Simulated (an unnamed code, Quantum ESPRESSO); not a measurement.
# ZnO (001), wurtzite: biaxial strain and the free axis

A thin film takes the in-plane lattice of its substrate and is free along the normal. How do the free axis and the stress follow the misfit? The strained cell has c along the film normal; unstrained it is a = 3.2308 Å, b = 3.2308 Å, c = 5.2153 Å, α = 90.00°, β = 90.00°, γ = 120.00°, with 4 atoms.

Calculated with the unnamed code, PBEsol, PAW files of the set soft_1, cutoff 600 eV, Fermi–Dirac smearing 0.02 eV, k-mesh 10×10×5, no spin polarisation, no spin-orbit coupling.

Relaxed positions at 0 %:

```
atom       x       y       z
  Zn  0.3333  0.6667  0.9995
  Zn  0.6667  0.3333  0.4995
   O  0.6667  0.3333  0.1206
   O  0.3333  0.6667  0.6206
```

```csv
ε∥ (%),a (Å),c (Å),ε⊥ (%),"σ (GPa, tension positive)"
−3,3.1339,5.3690,2.946,−6.68
−1,3.1985,5.2676,1.002,−2.18
0,3.2308,5.2153,0.000,0.00
1,3.2631,5.1623,−1.017,2.13
2,3.2954,5.1047,−2.122,4.09
3,3.3277,5.0473,−3.221,6.01
```

**Question.** A film of this kind shows the reflection with d = c/2 at 2θ = 33.675° (Cu Kα1, λ = 1.5406 Å). What are its in-plane strain and stress?

Least squares with y = y0 + y1 ε + y2 ε² (ε in %) gives ε⊥ = 0.004 + (−1.0269) ε + (−0.0158) ε² and σ = 0.01 + (2.119) ε + (−0.038) ε² GPa. The linear terms put the ratio of free to applied strain at −1.027 and the biaxial modulus at 212 GPa.

Bragg's law gives c = 2λ/(2 sin θ) = 5.3187 Å, so ε⊥ = 1.982 %. Solving the quadratic for the root near zero gives ε∥ = −1.99 % and σ = −4.35 GPa. The run was made at −2 % and its stress is −4.42 GPa.

With c as the unique axis, zero normal stress gives ε⊥/ε∥ = −2C13/C33 for relaxed atoms, so 2C13/C33 is about 1.03.

The negative ε² term means that the crystal stiffens in compression and softens in tension.

The same fit over all rows at other levels or in other programs gives the strain ratio = −1.066 with LDA (Quantum ESPRESSO, GBRV) and −1.037 with PBEsol (Quantum ESPRESSO, GBRV).

Measured cost of this study's runs, whether or not they are used above (ZnO, 4 atoms), on shared hosts:

| program | run | level | k-mesh | cutoff | hardware | runs | wall time |
| --- | --- | --- | --- | --- | --- | --- | --- |
| unnamed code | cell relaxation | PBEsol | 10×10×6 | 600 eV | 8 threads of Arm Neoverse V1 | 1 | 6.8 s |
| unnamed code | cell relaxation and bands | PBEsol | 10×10×5 | 600 eV | 8 threads of Arm Neoverse V1 | 7 | 5.5 to 11 s each |

[Logs are printed without paths, hosts, clocks, repeated set-up lines and the standing remarks that a program may print on its own settings, such as how far it seeks lower states.]

[This study's Quantum ESPRESSO runs used version 7.5.]
